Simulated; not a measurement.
**Phonon-limited resistivity of YZrCN (ZrC-YN rocksalt ordered along 111)**

How good a conductor is YZrCN (ZrC-YN rocksalt ordered along 111) when only phonons scatter, and how much computing does the answer need?

Program: an electronic-structure code. Level of theory: DFT PBEsol, scalar-relativistic, plane waves, PAW. Results are calculated unless marked as measured.

The structure was built from a prototype and need not be the compound's stable phase.

### 1. The structure

The structure is trigonal, space group R3m (No. 160). Conventional cell: a = 3.391 Å, b = 3.391 Å, c = 16.610 Å, α = 90.00°, β = 90.00°, γ = 120.00°. Zr has 3 C at 2.40 Å and 3 N at 2.40 Å nearest. Nearest to Y lie 3 C at 2.40 Å and 3 N at 2.40 Å. Nearest to C lie 3 Y at 2.40 Å and 3 Zr at 2.40 Å. N has 3 Zr at 2.40 Å and 3 Y at 2.40 Å nearest. Farther neighbours and most contacts between anions are not listed.

Coordinates:

```cif
data_structure
_symmetry_space_group_name_H-M 'R3m:H'
_symmetry_Int_Tables_number 160
_cell_length_a 3.3906
_cell_length_b 3.3906
_cell_length_c 16.6104
_cell_angle_alpha 90.000
_cell_angle_beta 90.000
_cell_angle_gamma 120.000
_cell_volume 165.37
loop_
_atom_site_label
_atom_site_type_symbol
_atom_site_symmetry_multiplicity
_atom_site_Wyckoff_symbol
_atom_site_fract_x
_atom_site_fract_y
_atom_site_fract_z
_atom_site_occupancy
Zr1 Zr 3 a 0.00000 0.00000 0.00000 1
Y1 Y 3 a 0.33333 0.66667 0.16667 1
C1 C 3 a 0.66667 0.33333 0.08333 1
N1 N 3 a 0.00000 0.00000 0.25000 1
```

### 2. Rough relaxation

Large forces or a large pressure at the start call for a first relaxation with loose thresholds.

Input file input.yaml:

```yaml
crystal:
  lattice:
    - [4.795, 2.3975, 2.3975]
    - [2.3975, 4.795, 2.3975]
    - [2.3975, 2.3975, 4.795]
  atoms:
    - { symbol: Zr, position: [0.0, 0.0, 0.0] }
    - { symbol: "Y", position: [0.5, 0.5, 0.5] }
    - { symbol: C, position: [0.25, 0.25, 0.25] }
    - { symbol: "N", position: [0.75, 0.75, 0.75] }
kpoints:
  mp_grid: { grid: [9, 9, 9] }
hamiltonian:
  xc: pbesol
scf:
  occupations: { method: gaussian, width: 0.1 }
output:
  forces: true
  stress: true
  eigenvalues: true
relax:
  adjacent_minimum: "off"
  f_tol: 0.05
  max_steps: 80
  cell: { stress_tol: 0.5 }
```

Command:

```console
$ dft run input.yaml --threads 4 --pin off --max-ram 16384MiB --backend cpu --events-out ev --progress --plain --runs-dir out
```

Numbers of over 12 decimals in the logs are rounded to 6 here.

Output:

```text
The last accepted step is kept in <dir> (removed where the run ends without a failure and the disk answers)
basis.fft_grid_basis auto: the FFT boxes are laid along the combinations [[1, 0, -1], [0, 1, -1], [0, 0, 1]] of the cell's own vectors, 3.391, 3.391 and 5.873 Å long. The dense box has 24×24×40 points. Along the cell's own vectors, as sized, it would have 40×40×40, 2.78 times as many. Of the 6 symmetry operations that the crystal satisfies within crystal.symmetry.tolerance (time reversal apart; of a slab, those that  [...]
Engine: dft, aarch64-unknown-linux-gnu
Pseudopotentials: kind: paw
Pseudopotential: Zr, paw, valence charge 12, recommended cutoff 420 eV (normal), Zr.paw
Pseudopotential: Y, paw, valence charge 11, recommended cutoff 420 eV (normal), Y.paw
Pseudopotential: C, paw, valence charge 4, recommended cutoff 420 eV (normal), C.paw
Pseudopotential: N, paw, valence charge 5, recommended cutoff 420 eV (normal), N.paw
Functional definition: PBEsol
  exchange = pbesol_x
  correlation = pbesol_c
Crystal: 4 atoms, lattice volume = 55.123 Å³
Basis set: ecut = 420 eV, 1081 PW (Γ), FFT grids on a1−a3, a2−a3, a3, exchange–correlation on 48×48×80 points (8 copies of the dense FFT grid, shifted against one another)
Bands: 20, of which v1, the nominal top of the filled ones, is band 16 counted from 1 (15 counted from 0)
Symmetry: 6 space group operations
Space group: R3m (ITA 160), of the structure as read, at distance tolerance 3.8e-5 Å
k-points: 85 of 729 (time reversal used)
Non-local potential: Zr, projectors of the file, l = 0: 3, l = 1: 2, l = 2: 2, l = 3: 2
Non-local potential: Y, projectors of the file, l = 0: 3, l = 1: 2, l = 2: 2, l = 3: 1
Non-local potential: C, projectors of the file, l = 0: 2, l = 1: 2, l = 2: 1
Non-local potential: N, projectors of the file, l = 0: 2, l = 1: 2, l = 2: 1
PAW form: soft (Blöchl's): semilocal exchange-correlation on the pseudo side does not see the compensation charge
PAW frozen core: Zr, regenerated for the run's functional, and the local potential with it (the file was generated under x = pbe(κ = 0.804, μ = 0.219515), c = pbe(β = 0.066725))
PAW frozen core: Y, regenerated for the run's functional, and the local potential with it (the file was generated under x = pbe(κ = 0.804, μ = 0.219515), c = pbe(β = 0.066725))
PAW frozen core: C, regenerated for the run's functional, and the local potential with it (the file was generated under x = pbe(κ = 0.804, μ = 0.219515), c = pbe(β = 0.066725))
PAW frozen core: N, regenerated for the run's functional, and the local potential with it (the file was generated under x = pbe(κ = 0.804, μ = 0.219515), c = pbe(β = 0.066725))
PAW one-centre angular grid: Zr, 590 points (default); XC on 64 Gauss nodes
PAW one-centre angular grid: Y, 590 points (default); XC on 64 Gauss nodes
PAW one-centre angular grid: C, 110 points (default); XC on 64 Gauss nodes
PAW one-centre angular grid: N, 110 points (default); XC on 64 Gauss nodes
Initial density: superposition of atomic densities (neutral atoms: chi_scale 0, normalization atom), corrected by the library's trained network
Initial wavefunctions: pseudopotential atomic-orbital guess
Functional: x = pbesol(κ = 0.804, μ = 0.123457), c = pbesol(β = 0.046)
SCF iter   1: F=—  HF=-8553.724147 eV  |F-HF|=—  |Δ(HF+E_count)|=         —  Δρ=1.43e-2  dr2=1.45e-1  ethr=1.77e-3  ⟨swp⟩=4.9  Hψ=7364  notcnv=0
preconditioner: auto → Kerker (q_TF=auto, 2.492 Å⁻¹)  [metal: Δε(μ)=0.065 eV  Ē_g=12.002 eV  σ=0.100 eV  W_gap=0.35  n_scr=16 (ndim 8)  ℏωp=23.5 eV  f_vac=0.000  D(μ)=0.69/eV (n_scr^D=2)]
SCF iter   2: F=—  HF=-8553.694240 eV  |F-HF|=—  |Δ(HF+E_count)|=   2.99e-2  Δρ=3.25e-3  dr2=5.48e-3  ethr=4.53e-4  ⟨swp⟩=2.0  Hψ=3248  notcnv=0
SCF iter   3: F=—  HF=-8553.693393 eV  |F-HF|=—  |Δ(HF+E_count)|=   8.48e-4  Δρ=1.53e-3  dr2=1.99e-3  ethr=1.71e-5  ⟨swp⟩=2.0  Hψ=2055  notcnv=0
SCF iter   4: F=—  HF=-8553.692991 eV  |F-HF|=—  |Δ(HF+E_count)|=   4.02e-4  Δρ=5.28e-4  dr2=2.21e-4  ethr=6.21e-6  ⟨swp⟩=2.3  Hψ=2193  notcnv=0
SCF iter   5: F=—  HF=-8553.692934 eV  |F-HF|=—  |Δ(HF+E_count)|=   5.67e-5  Δρ=1.32e-4  dr2=3.51e-5  ethr=6.92e-7  ⟨swp⟩=2.0  Hψ=2292  notcnv=0
SCF iter   6: F=—  HF=-8553.692935 eV  |F-HF|=—  |Δ(HF+E_count)|=   4.53e-7  Δρ=3.85e-5  dr2=1.76e-6  ethr=1.10e-7  ⟨swp⟩=2.2  Hψ=2233  notcnv=0
SCF iter   7: F=—  HF=-8553.692934 eV  |F-HF|=—  |Δ(HF+E_count)|=   3.95e-7  Δρ=9.58e-6  dr2=1.14e-7  ethr=5.50e-9  ⟨swp⟩=2.1  Hψ=2389  notcnv=0
SCF iter   8: F=-8553.692934 eV  HF=-8553.692934 eV  |F-HF|=7.79e-10  |Δ(HF+E_count)|=   1.57e-8  Δρ=2.32e-6  dr2=3.51e-9  ethr=3.13e-10  ⟨swp⟩=4.5  Hψ=5705  notcnv=0
SCF 1 converged in 8 iterations: F = -8553.692934 eV  dr2 = 3.51e-9
  greatest PAW one-centre occupation: 0.996 electrons in one spin orbital (limit 2), on the Zr atom at site 0 (counted from 0), in its partial waves of l = 0
relax step   1: F+E_penalty+E_count = -8553.69293416 eV  Δ(F+E_penalty+E_count) = +0.000e0 eV  max|allowed force component| = 1.255e0 eV/Å  Δτ_max = 0.0000 Å  P = -3.599 GPa  Ω = 55.123 Å³  (8 SCF iters, dr2 threshold 1.00e-7 eV, accepted)
Crystal: 4 atoms, lattice volume = 53.456 Å³
Basis set: ecut = 420 eV, 1051 PW (Γ), FFT grids on a1−a3, a2−a3, a3, exchange–correlation on 48×48×80 points (8 copies of the dense FFT grid, shifted against one another)
Initial density: handed on by an earlier stage of this run
Initial wavefunctions: those handed on with the density
iter 1 solved again at ethr=1.20e-3 eV; its pass at ethr=3.10e-3 eV (dr2=3.83e-1 eV) is discarded
SCF iter   1: F=—  HF=-8553.904476 eV  |F-HF|=—  |Δ(HF+E_count)|=         —  Δρ=1.74e-2  dr2=4.00e-1  ethr=1.20e-3  ⟨swp⟩=1.0  Hψ=10674  notcnv=0
preconditioner: auto → Kerker (q_TF=auto, 2.505 Å⁻¹)  [metal: Δε(μ)=0.060 eV  Ē_g=15.979 eV  σ=0.100 eV  W_gap=0.31  n_scr=16 (ndim 8)  ℏωp=26.9 eV  f_vac=0.000  D(μ)=0.48/eV (n_scr^D=2)]
SCF iter   2: F=—  HF=-8553.844172 eV  |F-HF|=—  |Δ(HF+E_count)|=   6.03e-2  Δρ=7.92e-3  dr2=1.10e-1  ethr=1.20e-3  ⟨swp⟩=2.0  Hψ=2021  notcnv=0
SCF iter   3: F=—  HF=-8553.823830 eV  |F-HF|=—  |Δ(HF+E_count)|=   2.03e-2  Δρ=3.31e-3  dr2=1.23e-2  ethr=3.44e-4  ⟨swp⟩=2.0  Hψ=2469  notcnv=0
SCF iter   4: F=—  HF=-8553.821559 eV  |F-HF|=—  |Δ(HF+E_count)|=   2.27e-3  Δρ=8.69e-4  dr2=4.89e-4  ethr=3.84e-5  ⟨swp⟩=2.0  Hψ=2373  notcnv=0
SCF iter   5: F=—  HF=-8553.821446 eV  |F-HF|=—  |Δ(HF+E_count)|=   1.13e-4  Δρ=2.92e-4  dr2=8.09e-5  ethr=1.53e-6  ⟨swp⟩=2.5  Hψ=2904  notcnv=0
SCF iter   6: F=—  HF=-8553.821436 eV  |F-HF|=—  |Δ(HF+E_count)|=   1.04e-5  Δρ=9.08e-5  dr2=5.87e-6  ethr=2.53e-7  ⟨swp⟩=2.2  Hψ=2299  notcnv=0
SCF iter   7: F=-8553.821435 eV  HF=-8553.821435 eV  |F-HF|=1.76e-7  |Δ(HF+E_count)|=   5.53e-7  Δρ=1.84e-5  dr2=3.08e-7  ethr=1.25e-9  ⟨swp⟩=3.7  Hψ=7851  notcnv=0
SCF 2 converged in 7 iterations: F = -8553.821435 eV  dr2 = 3.08e-7
relax step   2: F+E_penalty+E_count = -8553.82143495 eV  Δ(F+E_penalty+E_count) = -1.285e-1 eV  max|allowed force component| = 7.924e-1 eV/Å  Δτ_max = 0.1951 Å  P = +3.572 GPa  Ω = 53.456 Å³  energy of the carried Pulay correction = +2.735e-3 eV  (7 SCF iters, dr2 threshold 4.00e-7 eV, accepted)
Crystal: 4 atoms, lattice volume = 54.307 Å³
Basis set: ecut = 420 eV, 1075 PW (Γ), FFT grids on a1−a3, a2−a3, a3, exchange–correlation on 48×48×80 points (8 copies of the dense FFT grid, shifted against one another)
iter 1 solved again at ethr=1.82e-4 eV; its pass at ethr=3.10e-3 eV (dr2=5.83e-2 eV) is discarded
SCF iter   1: F=—  HF=-8553.933262 eV  |F-HF|=—  |Δ(HF+E_count)|=         —  Δρ=6.50e-3  dr2=5.81e-2  ethr=1.82e-4  ⟨swp⟩=1.0  Hψ=10338  notcnv=0
preconditioner: auto → Kerker (q_TF=auto, 2.498 Å⁻¹)  [metal: Δε(μ)=0.024 eV  Ē_g=15.947 eV  σ=0.100 eV  W_gap=0.13  n_scr=16 (ndim 8)  ℏωp=26.7 eV  f_vac=0.000  D(μ)=0.65/eV (n_scr^D=2)]
SCF iter   2: F=—  HF=-8553.924793 eV  |F-HF|=—  |Δ(HF+E_count)|=   8.47e-3  Δρ=3.26e-3  dr2=1.78e-2  ethr=1.82e-4  ⟨swp⟩=1.1  Hψ=1715  notcnv=0
SCF iter   3: F=—  HF=-8553.921423 eV  |F-HF|=—  |Δ(HF+E_count)|=   3.37e-3  Δρ=1.62e-3  dr2=2.08e-3  ethr=5.57e-5  ⟨swp⟩=2.0  Hψ=2173  notcnv=0
SCF iter   4: F=—  HF=-8553.921026 eV  |F-HF|=—  |Δ(HF+E_count)|=   3.97e-4  Δρ=3.24e-4  dr2=7.79e-5  ethr=6.50e-6  ⟨swp⟩=2.0  Hψ=2337  notcnv=0
SCF iter   5: F=—  HF=-8553.921001 eV  |F-HF|=—  |Δ(HF+E_count)|=   2.49e-5  Δρ=6.24e-5  dr2=2.70e-6  ethr=2.43e-7  ⟨swp⟩=2.0  Hψ=2839  notcnv=0
SCF iter   6: F=-8553.921001 eV  HF=-8553.921001 eV  |F-HF|=1.42e-7  |Δ(HF+E_count)|=   3.62e-7  Δρ=1.63e-5  dr2=2.39e-7  ethr=1.25e-9  ⟨swp⟩=5.5  Hψ=8127  notcnv=0
SCF 3 converged in 6 iterations: F = -8553.921001 eV  dr2 = 2.39e-7
relax step   3: F+E_penalty+E_count = -8553.92100059 eV  Δ(F+E_penalty+E_count) = -9.957e-2 eV  max|allowed force component| = 7.052e-2 eV/Å  Δτ_max = 0.0780 Å  P = -0.757 GPa  Ω = 54.307 Å³  energy of the carried Pulay correction = +1.329e-3 eV  (6 SCF iters, dr2 threshold 4.00e-7 eV, accepted)
[...]
relax step   4: F+E_penalty+E_count = -8553.92249877 eV  Δ(F+E_penalty+E_count) = -1.498e-3 eV  max|allowed force component| = 3.329e-2 eV/Å  Δτ_max = 0.0042 Å  P = +0.129 GPa  Ω = 54.078 Å³  energy of the carried Pulay correction = +1.705e-3 eV  (5 SCF iters, dr2 threshold 4.00e-7 eV, accepted)
Initial wavefunctions: pseudopotential atomic-orbital guess (no wavefunctions were taken with the density)
iter 1 solved again at ethr=2.17e-7 eV; its pass at ethr=3.10e-3 eV (dr2=6.94e-5 eV) is discarded
SCF iter   1: F=—  HF=-8553.921099 eV  |F-HF|=—  |Δ(HF+E_count)|=         —  Δρ=7.60e-5  dr2=7.57e-7  ethr=2.17e-7  ⟨swp⟩=3.0  Hψ=11485  notcnv=0
preconditioner: auto → Kerker (q_TF=auto, 2.500 Å⁻¹)  [metal: Δε(μ)=0.081 eV  Ē_g=15.944 eV  σ=0.100 eV  W_gap=0.38  n_scr=16 (ndim 8)  ℏωp=26.7 eV  f_vac=0.000  D(μ)=0.63/eV (n_scr^D=2)]
SCF iter   2: F=—  HF=-8553.921094 eV  |F-HF|=—  |Δ(HF+E_count)|=   4.88e-6  Δρ=4.01e-5  dr2=2.82e-7  ethr=2.36e-9  ⟨swp⟩=2.0  Hψ=2612  notcnv=0
SCF iter   3: F=—  HF=-8553.921094 eV  |F-HF|=—  |Δ(HF+E_count)|=   1.92e-7  Δρ=1.14e-5  dr2=8.98e-8  ethr=8.81e-10  ⟨swp⟩=2.2  Hψ=2123  notcnv=0
SCF iter   4: F=—  HF=-8553.921094 eV  |F-HF|=—  |Δ(HF+E_count)|=   7.13e-9  Δρ=3.38e-6  dr2=1.49e-8  ethr=2.81e-10  ⟨swp⟩=2.1  Hψ=2173  notcnv=0
SCF iter   5: F=-8553.921094 eV  HF=-8553.921094 eV  |F-HF|=2.07e-9  |Δ(HF+E_count)|=   3.08e-9  Δρ=1.27e-6  dr2=2.37e-9  ethr=1.25e-11  ⟨swp⟩=3.0  Hψ=6401  notcnv=0
SCF 5 converged in 5 iterations: F = -8553.921094 eV  dr2 = 2.37e-9
relax step   5: F+E_penalty+E_count = -8553.92109432 eV  Δ(F+E_penalty+E_count) = +1.404e-3 eV  max|allowed force component| = 3.362e-2 eV/Å  Δτ_max = 0.0000 Å  P = +0.083 GPa  Ω = 54.078 Å³  stress off target by 1.17e-1 GPa  SCF on the basis re-selected at this cell (its energy is not comparable with the rows above)  (5 SCF iters)
basis re-selected at this cell: Δ(F+E_penalty+E_count) = +1.404e-3 eV, ΔP = -0.046 GPa vs the last step (what re-selecting the basis moved, of the pressure what is left beyond the Pulay correction that the steps carried, after the strain that the cell walked since its last selection, with what the two solves' SCF thresholds leave and, on support functions, any second-order correction that the steps lacked; it is no m [...]
SCF converged after 5 iterations
Free energy (F): -8553.921094 eV
Harris-Foulkes:  -8553.921094 eV  (|F-HF|=2.07e-9)
Internal energy: -8553.917934 eV  (E = F + TS)
E sigma→0 (E₀):  -8553.919514 eV
Entropy (-TS):   -0.003160 eV (-0.790 meV/atom)
Fermi energy:    13.588193 eV
--- Per-component energies (eV) ---
  E_band       = -93.766217
  E_kinetic    = 860.542410
  E_local      = -1200.336960  (includes V_loc(G=0)·N_el)
  E_nonlocal   = 202.743973
  E_hartree    = 366.310900
  E_xc         = -443.547731
  E_vxc        = -529.359275  (∫ρ·V_xc dr)
  E_paw        = -5889.659426  (= ΣΔE_a)
  E_vpaw       = -159.978688  (= ΣTr[D̂ρ^β])
  E_aug_tail   = 0.000118  (compensation charges beyond the density's cutoff)
  E_ewald      = -2450.334910
  E_core_change = 0.363693  (= ΣΔE_core)
  E_smearing   = -0.003160  (= −TS)
  E_closure    = -0.000000  (closes the sum)
  Σ components = -8553.921094   (vs F -8553.921094, Δ=0.00e0)
--- Forces (eV/Å), atoms counted from 1 ---
  atom   1  Zr    -0.02342704    -0.02342704    -0.02342704
  atom   2  Y     -0.03361682    -0.03361682    -0.03361682
  atom   3  C      0.03038837     0.03038837     0.03038837
  atom   4  N      0.02665799     0.02665799     0.02665799
  max |Σ_I F_I| component: 2.51e-6 eV/Å
--- Stress (GPa, compression-positive) ---
        0.083419       0.016761       0.016761
        0.016761       0.083419       0.016761
        0.016761       0.016761       0.083419
  P = ⅓ Tr σ = 0.0834 GPa (0.834 kbar)
--- Band table (eV; the first three rows and the last of 85) ---
  k-point 0: bands = [... 12 lower, 10.5459, 13.7891, 14.0408, 14.0408, 15.5191, 15.5191, 15.5339, 17.5767]
  k-point 1: bands = [... 12 lower, 10.6760, 12.8755, 13.4915, 13.6271, 15.3687, 16.0970, 16.0986, 17.8459]
  k-point 2: bands = [... 12 lower, 10.8478, 11.7414, 12.7735, 13.0996, 15.1320, 17.0677, 17.0834, 17.3897]
  k-point 84: bands = [... 12 lower, 10.9222, 11.8517, 12.6477, 12.9211, 15.3590, 16.3945, 16.5873, 17.6075]
--- Relaxed structure (4 steps of the walk, 4 accepted, 1 SCFs on fresh bases) ---
  F+E_penalty+E_count = -8553.92109432 eV   max|allowed force component| = 3.362e-2 eV/Å   (the final SCF, on the basis selected at the relaxed cell)
  cell:  # Å, volume = 54.0778 Å³
    - [4.782837, 2.409696, 2.409696]
    - [2.409696, 4.782837, 2.409696]
    - [2.409696, 2.409696, 4.782837]
  atoms:
    - { symbol: Zr, position: [-0.000673419, -0.000673419, -0.000673419] }
    - { symbol: Y, position: [0.498869, 0.498869, 0.498869] }
    - { symbol: C, position: [0.257304, 0.257304, 0.257304] }
    - { symbol: N, position: [0.744501, 0.744501, 0.744501] }
```

It took 13 s on 4 threads of Arm Neoverse V2, shared host; peak memory 0.48 GiB; 48 s of CPU time.

The steps of the relaxation:

```tsv
step	energy less that of the first step (eV)	largest force component (eV/Å)	pressure (GPa)	volume (Å³)
1	0.0000	1.2546	-3.60	55.12
2	-0.1285	0.7924	3.57	53.46
3	-0.2281	0.0705	-0.76	54.31
4	-0.2296	0.0333	0.13	54.08
5*	-0.2282	0.0336	0.08	54.08
```

Relaxation steps marked * repeat the geometry before them on a plane-wave basis chosen anew for their cell, so energy and pressure can jump there.

The run keeps the 6 symmetry operations that it works with, so distortions that break them were not tested.

```tsv
conventional cell, symmetrised	before	after	change
a (Å)	3.391	3.356	-1.0 %
b (Å)	3.391	3.356	-1.0 %
c (Å)	16.610	16.632	+0.1 %
volume (Å³/atom)	13.78	13.52	-1.9 %
```

The atoms that moved most (Å, as changes of fractional coordinates times the final cell):

```tsv
atom	dx	dy	dz	length
C3	0.070	0.070	0.070	0.121
N4	-0.053	-0.053	-0.053	0.091
Y2	-0.011	-0.011	-0.011	0.019
Zr1	-0.006	-0.006	-0.006	0.011
```

The relaxed structure:

```cif
data_structure
_symmetry_space_group_name_H-M 'P 1'
_symmetry_Int_Tables_number 1
_cell_length_a 5.8727
_cell_length_b 5.8727
_cell_length_c 5.8727
_cell_angle_alpha 33.206
_cell_angle_beta 33.206
_cell_angle_gamma 33.206
_cell_volume 54.08
loop_
_atom_site_label
_atom_site_type_symbol
_atom_site_fract_x
_atom_site_fract_y
_atom_site_fract_z
_atom_site_occupancy
Zr1 Zr 0.99933 0.99933 0.99933 1
Y2 Y 0.49887 0.49887 0.49887 1
C3 C 0.25730 0.25730 0.25730 1
N4 N 0.74450 0.74450 0.74450 1
```

Numbers from this step:

```
pressure          : 0.08342 GPa
volume per atom   : 13.52 Å³
metallic on mesh  : yes
gap on the k-mesh : 0 eV
```

The largest force is now 0.034 eV/Å and the largest stress component 0.083 GPa.

### 3. Relaxing cell and atoms

Lattice constant and positions set the bands and the force constants, so the cell is relaxed first.

Input file input.yaml:

```yaml
crystal:
  lattice:
    - [4.7828372872, 2.4096955193, 2.4096955193]
    - [2.4096955193, 4.7828372872, 2.4096955193]
    - [2.4096955193, 2.4096955193, 4.7828372872]
  atoms:
    - { symbol: Zr, position: [-0.0006734188, -0.0006734188, -0.0006734188] }
    - { symbol: "Y", position: [0.4988691373, 0.4988691373, 0.4988691373] }
    - { symbol: C, position: [0.2573037022, 0.2573037022, 0.2573037022] }
    - { symbol: "N", position: [0.7445005793, 0.7445005793, 0.7445005793] }
kpoints:
  mp_grid: { grid: [12, 12, 12] }
hamiltonian:
  xc: pbesol
scf:
  occupations: { method: gaussian, width: 0.1 }
output:
  forces: true
  stress: true
  eigenvalues: true
relax:
  adjacent_minimum: "off"
  f_tol: 0.005
  max_steps: 80
  cell: { stress_tol: 0.05 }
```

Output:

```text
[the first part of the log is left out]
  E_aug_tail   = 0.000119  (compensation charges beyond the density's cutoff)
  E_ewald      = -2449.810913
  E_core_change = 0.363693  (= ΣΔE_core)
  E_smearing   = -0.002033  (= −TS)
  E_closure    = -0.000000  (closes the sum)
  Σ components = -8553.924461   (vs F -8553.924461, Δ=0.00e0)
--- Forces (eV/Å), atoms counted from 1 ---
  atom   1  Zr    -0.00048253    -0.00048253    -0.00048253
  atom   2  Y     -0.00048617    -0.00048617    -0.00048617
[...]
P = ⅓ Tr σ = -0.0118 GPa (-0.118 kbar)
--- Band table (eV; the first three rows and the last of 189) ---
[...]
--- Relaxed structure (5 steps of the walk, 5 accepted, 1 SCFs on fresh bases) ---
[...]
cell:  # Å, volume = 54.1100 Å³
    - [4.783864, 2.410292, 2.410292]
    - [2.410292, 4.783864, 2.410292]
    - [2.410292, 2.410292, 4.783864]
  atoms:
    - { symbol: Zr, position: [-0.000956444, -0.000956444, -0.000956444] }
    - { symbol: Y, position: [0.498496, 0.498496, 0.498496] }
    - { symbol: C, position: [0.257593, 0.257593, 0.257593] }
    - { symbol: N, position: [0.744868, 0.744868, 0.744868] }
```

The job ended after 29 s (4 threads; peak memory 0.57 GiB; 1.9 min of CPU time).

Step by step:

```tsv
step	energy less that of the first step (eV)	largest force component (eV/Å)	pressure (GPa)	volume (Å³)
1	0.0000	0.0339	0.07	54.08
2	0.0000	0.0528	-0.13	54.13
3	-0.0004	0.0156	-0.07	54.13
4	-0.0005	0.0050	0.00	54.10
5	-0.0005	0.0010	-0.01	54.11
6	-0.0005	0.0010	-0.01	54.11
```

The log counts 1 steps on a newly chosen plane-wave basis, not all of them marked here; energy and pressure can jump at such steps.

```tsv
conventional cell, symmetrised	before	after	change
a (Å)	3.356	3.357	+0.0 %
b (Å)	3.356	3.357	+0.0 %
c (Å)	16.632	16.635	+0.0 %
volume (Å³/atom)	13.52	13.53	+0.1 %
```

The relaxed structure:

```xyz
4
Lattice="4.7839 2.4103 2.4103 2.4103 4.7839 2.4103 2.4103 2.4103 4.7839" Properties=species:S:1:pos:R:3 pbc="T T T"
Zr   -0.0092   -0.0092   -0.0092
Y     4.7878    4.7878    4.7878
C     2.4740    2.4740    2.4740
N     7.1540    7.1540    7.1540
```

This step gave:

| Quantity | Value |
| --- | --- |
| pressure | -0.01177 GPa |
| volume per atom | 13.53 Å³ |

The largest force is now 0.0010 eV/Å and the largest stress component 0.012 GPa.

(Part 1 of 4 ends here.)

[Logs are printed without paths, hosts, clocks, repeated set-up lines and the standing remarks that a program may print on its own settings, such as how far it seeks lower states.]

[Hosts, paths, dates, database ids (printed as entryN), source tags and the programs' standing remarks are cut or masked in the printed files.]
